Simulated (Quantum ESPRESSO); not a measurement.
# CH2 on Zr(0001), fcc start, 2x2 cell: photoemission fingerprints, part 2 of 2

What would XPS and UPS show for CH2 on Zr(0001), fcc start, 2x2 cell?

Quantum ESPRESSO 7.5; DFT, PBE, plane waves, ultrasoft GBRV pseudopotentials, scalar-relativistic.

So far, work function, upper face (eV): step 2 (the clean face: planar potential) 4.16; step 6 (19 atoms, operation self-consistent run) 3.72.

## Step 8: Bands by layer

The bands are solved at chosen points on the fixed potential, and their plane-wave coefficients give each state's weight in the small cell's zone.

The input, bands.in:

```
&control
  calculation = 'bands'
  prefix = 'pes'
  outdir = './tmp'
  pseudo_dir = './pp'
  verbosity = 'high'
  tefield = .true.
  dipfield = .true.
/
&system
  ibrav = 0
  nat = 19
  ntyp = 3
  ecutwfc = 40.0
  ecutrho = 200.0
  occupations = 'smearing'
  nbnd = 124
  smearing = 'fd'
  degauss = 0.00367
  edir = 3
  emaxpos = 0.98
  eopreg = 0.04
  eamp = 0.0
/
&electrons
  conv_thr = 1.1e-07
  mixing_beta = 0.3
  electron_maxstep = 120
  mixing_mode = 'local-TF'
  diago_full_acc = .true.
/
ATOMIC_SPECIES
H 1.0080 h_pbe_v1.4.uspp.F.UPF
C 12.0110 c_pbe_v1.2.uspp.F.UPF
Zr 91.2240 zr_pbe_v1.uspp.F.UPF
CELL_PARAMETERS angstrom
 6.460000090 0.000000000 0.000000000
 3.230000050 5.594521580 0.000000000
 0.000000000 0.000000000 24.525002750
ATOMIC_POSITIONS crystal
H 0.305646680 0.169283660 0.698796760
H 0.027334410 0.169739650 0.698938610
C 0.176375650 0.149301050 0.671649000
Zr 0.001625400 -0.002717400 0.619157260
Zr 0.502271880 -0.003026230 0.618968710
Zr -0.006444370 0.513178210 0.617316830
Zr 0.499547160 0.501178920 0.617011830
Zr 0.834123710 0.332928200 0.519464500
Zr 0.332814920 0.333007480 0.519411740
Zr 0.831835550 0.836654450 0.516527830
Zr 0.332763410 0.834293210 0.519001320
Zr 0.000000000 0.000000000 0.411213050
Zr 0.500000000 0.000000000 0.411213050
Zr 0.000000000 0.500000000 0.411213050
Zr 0.500000000 0.500000000 0.411213050
Zr 0.833333330 0.333333330 0.305810400
Zr 0.333333330 0.333333330 0.305810400
Zr 0.833333330 0.833333330 0.305810400
Zr 0.333333330 0.833333330 0.305810400
K_POINTS crystal
37
 0.33333333 -0.33333333 0.00000000 1
 0.25000000 -0.37500000 0.00000000 1
 0.16666667 -0.41666667 0.00000000 1
 0.08333333 -0.45833333 0.00000000 1
 0.00000000 0.50000000 0.00000000 1
 -0.08333333 0.45833333 0.00000000 1
 ! [... 29 more points ...]
 0.25000000 0.50000000 0.00000000 1
 0.29166667 -0.41666667 0.00000000 1
```

The run is started by

```console
$ OMP_NUM_THREADS=1 mpirun -n 8 pw.x -nk 8 -in bands.in > bands.out
```

It took 6.6 min on 8 MPI ranks of Arm Neoverse V2, shared host; 53 min of CPU time.

A(k,E), total over k along the path and E. Zero: Fermi level.

Ten even steps from '0' (0.1 eV⁻¹) to '9' (8.4 eV⁻¹), each cell a mean:
```
111111345433333343211233321111
111233234678888753334433332111
112222223469997533334333333321
444333333555445543332222233445
554322234433223444322111123445
344444443211111234322112222343
554455431000000012333222222345
554333310000000001122222223455
234432221000000001222222233332
011222112100000122122333343110
000011111111111211122333321000
000001111112221111121111100000
000000011111111111100000000000
000000011011111111000000000000
000000001111111110000000000000
000000000111111100000000000000
000000000001110000000000000000
000000000000000000000000000000
000000000000000000000000000000
000000000000000000000000000000
000000000000000000000000000000
000000000000000000000000000000
```
Columns: k along the path (Å⁻¹) from 0 to 3.07; rows upwards: E (eV) from -7.7 to 1.82.

A(k,E), top over k along the path and E. Zero: Fermi level.

Values in eV⁻¹, 12 rows by 16 columns, each cell a mean:
```
0.31 0.47 0.59 0.68 1.06 1.24 1.28 1.27 1.17 0.79 0.61 0.74 0.66 0.65 0.42 0.30
0.65 0.65 0.57 0.56 0.72 1.28 1.65 1.53 1.06 0.75 0.81 0.70 0.64 0.70 0.85 0.69
1.11 1.03 0.82 0.73 0.88 0.73 0.49 0.57 0.80 0.81 0.63 0.53 0.51 0.56 0.76 1.06
0.81 0.81 1.00 0.96 0.52 0.24 0.19 0.20 0.32 0.60 0.65 0.48 0.43 0.47 0.67 0.81
0.70 0.69 0.57 0.52 0.36 0.18 0.16 0.16 0.23 0.43 0.54 0.59 0.57 0.66 0.74 0.71
0.23 0.26 0.34 0.34 0.40 0.39 0.25 0.30 0.43 0.37 0.42 0.50 0.55 0.50 0.33 0.24
0.14 0.14 0.16 0.23 0.27 0.32 0.40 0.37 0.30 0.30 0.31 0.30 0.31 0.25 0.18 0.14
0.17 0.14 0.16 0.24 0.29 0.24 0.21 0.22 0.25 0.29 0.18 0.13 0.12 0.12 0.13 0.17
0.08 0.10 0.10 0.09 0.19 0.36 0.42 0.41 0.31 0.14 0.12 0.13 0.13 0.12 0.10 0.07
0.03 0.03 0.03 0.03 0.04 0.06 0.12 0.09 0.05 0.03 0.03 0.04 0.04 0.04 0.03 0.03
0.11 0.14 0.13 0.11 0.09 0.09 0.09 0.09 0.09 0.09 0.11 0.12 0.13 0.13 0.12 0.11
0.21 0.22 0.22 0.21 0.19 0.15 0.13 0.13 0.16 0.19 0.21 0.23 0.23 0.22 0.21 0.21
```
Columns: k along the path (Å⁻¹) from 0 to 3.07; rows upwards: E (eV) from -7.7 to 1.82.

A(k,E), middle over k along the path and E. Zero: Fermi level.

Ten even steps from '_' (0.01 eV⁻¹) to '@' (2.63 eV⁻¹), each cell a mean:
```
..::::......::==++==------------====::....::----::..__::....
____..::--------==**############++======++++==----::....____
__....::::::--::::--**%%@@@@##==----======----------::::..__
------------------==++==========--::::::::::..::::--::::::--
--------::::::::----::::::::::--==--::::..........::======--
--====----::--==--::....____..::------::::::::::::----======
##**++==++++==--::..____________..::--------::::::------++##
##**++==------::__________________..::::::::::::::::::==**##
--==++++==--::::..______________..::::::::::::..::::==++==--
......::--::....::..__________..::....::--------==++==::....
________..::........::......::........::--========::..______
__________..::....__..................::::........__________
____________..........______........::..____________________
______________......................________________________
________________......________....__________________________
__________________..............____________________________
______________________........______________________________
____________________________________________________________
____________________________________________________________
____________________________________________________________
____________________________________________________________
____________________________________________________________
```
Columns: k along the path (Å⁻¹) from 0 to 3.07; rows upwards: E (eV) from -7.7 to 1.82.

A(k,E), bottom over k along the path and E. Zero: Fermi level.

Ten even steps from '_' (0.01 eV⁻¹) to '@' (3.75 eV⁻¹), each cell a mean:
```
............--======----::::----==--::....----==--::__......
____..::::::::::--++##########**==::::::--====------::..____
....::----::::::--==**@@@@@@##++--------==--::::::--==--::..
****++==--------==++**++++++****++--------::::::::----++****
++++++==::::::==++++==--------==++====--::..........::--++++
----==++++++++++==::..........::--==--::............::--==--
++++==++++**++--..______________..::----::::::::::::::--==++
====--::::::::..____________________..::::::::::::::--======
..::----::....::..________________..::::::::::::::------::::
______..::::....::..____________..::..::--------====--..____
________..........::....__....::......::::------::..________
____________..........::::::::............__________________
______________........................______________________
________________....................________________________
__________________................__________________________
____________________............____________________________
________________________....________________________________
____________________________________________________________
____________________________________________________________
____________________________________________________________
____________________________________________________________
____________________________________________________________
```
Columns: k along the path (Å⁻¹) from 0 to 3.07; rows upwards: E (eV) from -7.7 to 1.82.

Peaks of A(k,E) at the labelled points: for each region the eleven nearest the zero at most, each over 6 % of that point's highest, less those above the energy where the solved bands run out; weight and spread sum the levels within three half widths or 0.3 eV, so near peaks share levels. Peaks of the spectral function, the first 40 of 79 rows:

```tsv
point	weight on	E (eV)	A (1/eV)	weight near the peak	rms spread of levels (eV)
K	total	-7.06	0.468	0.279	0
K	total	-1.32	5.985	6.79	0.331
K	total	0.1	6.495	4.999	0.167
K	total	1.84	1.632	0.934	0.07
K	top	-7.06	0.45	0.278	0
K	top	-4.38	0.326	0.19	0
K	top	-3	0.217	0.146	0.269
K	top	-2.36	0.299	0.317	0.292
K	top	-1.36	1.216	1.213	0.311
K	top	-0.92	0.789	1.138	0.339
K	top	-0.06	1.443	1.4	0.262
K	top	0.84	0.578	0.595	0.285
K	middle	-1.76	1.27	1.676	0.219
K	middle	-1.32	2.397	2.76	0.316
K	middle	0.1	1.344	0.972	0.191
K	middle	1.84	0.653	0.392	0.061
K	bottom	-1.32	2.396	2.786	0.327
K	bottom	-0.78	2.119	2.448	0.265
K	bottom	0.14	3.849	2.703	0.089
K	bottom	1.84	0.819	0.469	0.043
Γ	total	-5.26	1.723	1.596	0.24
Γ	total	-4.8	1.446	1.596	0.24
Γ	total	-4.08	1.564	0.802	0
Γ	total	-3.26	1.978	1.797	0.176
Γ	total	-2.98	1.872	1.825	0.188
Γ	total	-0.1	2.553	2.222	0.283
Γ	total	0.88	10.39	11.25	0.305
Γ	top	-7.04	0.281	0.167	0
Γ	top	-5.26	0.448	0.507	0.241
Γ	top	-4.78	0.532	0.507	0.241
Γ	top	-4.1	0.247	0.096	0
Γ	top	-3.28	0.555	0.511	0.181
Γ	top	-2.98	0.526	0.532	0.21
Γ	top	-1.78	0.193	0.116	0.235
Γ	top	-0.46	0.405	0.216	0.16
Γ	top	0.88	2.467	2.868	0.315
Γ	middle	-5.26	0.694	0.475	0.167
Γ	middle	-4.08	0.548	0.302	0
Γ	middle	-2.96	0.688	0.525	0.168
Γ	middle	0.86	3.369	3.447	0.302
```

## Step 9: Other settings: self-consistent run: ecutwfc = 50

This step: DFT, PBE, plane waves, ultrasoft GBRV pseudopotentials, scalar-relativistic; changed: ecutwfc = 50 (Quantum ESPRESSO 7.5).

Some settings are changed to see whether the read-outs move. It starts from the last accepted geometry of the run before, which hadn't met its force target.

The input, scf.in:

```
&control
  calculation = 'scf'
  prefix = 'pes'
  outdir = './tmp'
  pseudo_dir = './pp'
  tprnfor = .true.
  tefield = .true.
  dipfield = .true.
/
&system
  ibrav = 0
  nat = 19
  ntyp = 3
  ecutwfc = 50.0
  ecutrho = 250.0
  occupations = 'smearing'
  nbnd = 124
  smearing = 'fd'
  degauss = 0.00367
  edir = 3
  emaxpos = 0.98
  eopreg = 0.04
  eamp = 0.0
/
&electrons
  conv_thr = 1.1e-07
  mixing_beta = 0.3
  electron_maxstep = 120
  mixing_mode = 'local-TF'
/
ATOMIC_SPECIES
H 1.0080 h_pbe_v1.4.uspp.F.UPF
C 12.0110 c_pbe_v1.2.uspp.F.UPF
Zr 91.2240 zr_pbe_v1.uspp.F.UPF
CELL_PARAMETERS angstrom
 6.460000090 0.000000000 0.000000000
 3.230000050 5.594521580 0.000000000
 0.000000000 0.000000000 24.525002750
ATOMIC_POSITIONS crystal
H 0.305646680 0.169283660 0.698796760
H 0.027334410 0.169739650 0.698938610
C 0.176375650 0.149301050 0.671649000
Zr 0.001625400 -0.002717400 0.619157260
Zr 0.502271880 -0.003026230 0.618968710
Zr -0.006444370 0.513178210 0.617316830
Zr 0.499547160 0.501178920 0.617011830
Zr 0.834123710 0.332928200 0.519464500
Zr 0.332814920 0.333007480 0.519411740
Zr 0.831835550 0.836654450 0.516527830
Zr 0.332763410 0.834293210 0.519001320
Zr 0.000000000 0.000000000 0.411213050
Zr 0.500000000 0.000000000 0.411213050
Zr 0.000000000 0.500000000 0.411213050
Zr 0.500000000 0.500000000 0.411213050
Zr 0.833333330 0.333333330 0.305810400
Zr 0.333333330 0.333333330 0.305810400
Zr 0.833333330 0.833333330 0.305810400
Zr 0.333333330 0.833333330 0.305810400
K_POINTS automatic
6 6 1 0 0 0
```

The run is started by

```console
$ OMP_NUM_THREADS=1 mpirun -n 8 pw.x -nk 4 -in scf.in > scf.out
```

Wall time 14 min (8 MPI ranks).

Numbers from this step:

| Property | Result |
| --- | --- |
| free energy | -21766.4834 eV |

Against step 5 (now cutoff 680.3 eV and other density grid), the free energy moves by -0.6 meV an atom. The total energy is settled to 1 meV an atom between these two settings.

## Step 10: Other settings: planar potential: ecutwfc = 50

The input, pp.in:

```
&inputpp
  prefix = 'pes'
  outdir = './tmp'
  filplot = 'v.dat'
  plot_num = 11
/
```

The input, average.in:

```
1
v.dat
1.0
400
3
3.779
```

The run is started by

```console
$ OMP_NUM_THREADS=1 pp.x -in pp.in > pp.out
$ OMP_NUM_THREADS=1 average.x < average.in > average.out
```

Wall time 4.1 s (1 MPI rank).

This step gave:

```
work function, upper face : 3.719 eV
work function, lower face : 4.182 eV
```

From the Fermi level. Table of planar mean, electrostatic potential by z:

```tsv
z (Å)	planar mean, electrostatic potential (eV)
0.0	3.95
0.5	4.18
1.0	4.18
1.5	4.18
2.0	4.18
2.5	4.18
3.0	4.18
3.5	4.17
4.0	4.15
4.5	4.09
5.0	3.91
5.5	3.39
6.0	1.96
6.5	-1.79
7.0	-14.0
7.5	-26.8
8.0	-13.5
8.5	-1.46
9.0	-0.730
9.5	-10.3
10.0	-26.1
10.5	-16.8
11.0	-2.54
11.5	-0.141
12.0	-6.36
12.5	-23.3
13.0	-21.4
13.5	-4.83
14.0	-1.02
14.5	-8.05
15.0	-24.8
15.5	-19.7
16.0	-4.83
16.5	-1.27
17.0	1.14
17.5	2.74
18.0	3.49
18.5	3.66
19.0	3.70
19.5	3.71
20.0	3.72
20.5	3.72
21.0	3.72
21.5	3.72
22.0	3.72
22.5	3.72
23.0	3.72
23.5	3.72
24.0	3.72
```

The value for the work function, upper face stays at 3.72 eV, as in step 6 (changed since: cutoff 680.3 eV).

## Step 11: Projected DOS and spectra: ecutwfc = 50

The input, projwfc.in:

```
&projwfc
  prefix = 'pes'
  outdir = './tmp'
  filpdos = 'pes'
  ngauss = 0
  degauss = 0.01102
  DeltaE = 0.05
  Emin = -26.09
  Emax = 15.91
/
```

The run is started by

```console
$ OMP_NUM_THREADS=1 mpirun -n 8 projwfc.x -in projwfc.in > projwfc.out
```

Run time: 10 s. Hardware: 8 MPI ranks; 83 s of CPU time.

Numbers from this step:

- DOS at the Fermi level: 26.25 states/eV/cell

Maxima picked by a test of local sharpness, so broad peaks and shoulders can be missing; peaks within 0.45 eV of a curve's cut are left out. Valence peaks, by row:

```tsv
photon energy (eV)	binding energy (eV)	height (% of the maximum within 13 eV)	main shell	its share (%)
21.2	7.046	27.1	C 2p	56.66
21.2	4.496	20.91	C 2p	55.18
21.2	0.7962	100	Zr 4d	97.61
100	26.85	248.8	Zr 4p	98.08
100	12.65	100	C 2s	86.83
100	7.046	53.71	C 2p	77.93
100	4.496	41.59	C 2p	75.61
100	2.996	35.21	C 2p	73.5
100	1.696	31.3	Zr 4d	58.79
100	0.6962	30.72	Zr 4d	74.27
1487	26.75	1762	Zr 4p	99.69
1487	12.65	10.76	C 2s	76.7
1487	4.496	8.283	Zr 4d	59.44
1487	0.7962	100	Zr 4d	95.52
5950	26.75	5897	Zr 4p	99.81
5950	12.65	13.19	C 2s	67.9
5950	1.946	91.67	Zr 4d	67.87
5950	0.7962	100	Zr 4d	80.98
9252	26.75	7527	Zr 4p	99.8
9252	12.65	14.86	C 2s	63.06
9252	2.146	100	Zr 4d	45.61
9252	0.7962	94.47	Zr 4d	69.8
```

Spectra as before, but with a recipe of its own (widths, and in some runs the light), which changes peak heights and what is resolved: Gaussian 0.6 eV, Lorentzian 0.05 eV plus 0 times the binding energy, linear light, analyser at 54.7°, emission 75° from the normal, Fermi edge at 300 K; some photon energies differ too.

Side by side:

```tsv
quantity	this run	base run	difference
DOS at the Fermi level (states/eV/cell)	26.254	26.243	0.0114
```

## Step 12: Results

```json
{"work function": "3.72 eV (other face 4.18 eV)", "change from the clean face": "-0.44 eV", "Zr 4d centre of the filled part above −10 eV, from the plotted curve, layer 1": "-1.50 eV", "Zr 4d centre of the filled part above −10 eV, from the plotted curve, layer 3": "-1.39 eV"}
```

**Reading.** The Fermi level of CH2 on Zr(0001), fcc start, 2x2 cell lies 3.72 eV (other face 4.18 eV) below the vacuum, a change of -0.44 eV from the clean face. Only the strongest levels a point were stored, too few to count surface states. After relaxation C3 stands 1.31 Å above the top layer, bonded to 3 Zr atoms at 2.24 to 2.43 Å. The bare lower face differs from the lower face of the clean 1×1 slab by 0.00 eV, a measure of the error from mesh and slab. A full set of core levels wasn't obtained in this session. At 21.2 eV the valence spectrum has its highest listed peaks within 10.8 eV at 0.1 eV (Zr 4d), 0.8 eV (Zr 4d) and 1.8 eV (Zr 4d). At 1486.7 eV the valence spectrum has its highest listed peaks within 13 eV at 0.1 eV (Zr 4d), 0.8 eV (Zr 4d) and 1.8 eV (Zr 4d), and the deeper Zr 4p line at 26.7 eV is higher still (without the spin–orbit splitting that a measurement shows). The shell named is the one with most of the intensity, cross sections included, not always the one with most states there. The slab's own atoms span 7.7 Å, so bulk bands appear as a few quantum-well levels, and states of the two faces can mix.

[Logs are printed without paths, hosts, clocks, repeated set-up lines and the standing remarks that a program may print on its own settings, such as how far it seeks lower states.]

[Hosts, paths, dates, database ids (printed as entryN), source tags and the programs' standing remarks are cut or masked in the printed files.]

[Maps of the electrostatic potential energy from the unnamed code leave out the sawtooth potential of an applied field or a dipole correction, so their vacuum need not be flat; work functions include it.]
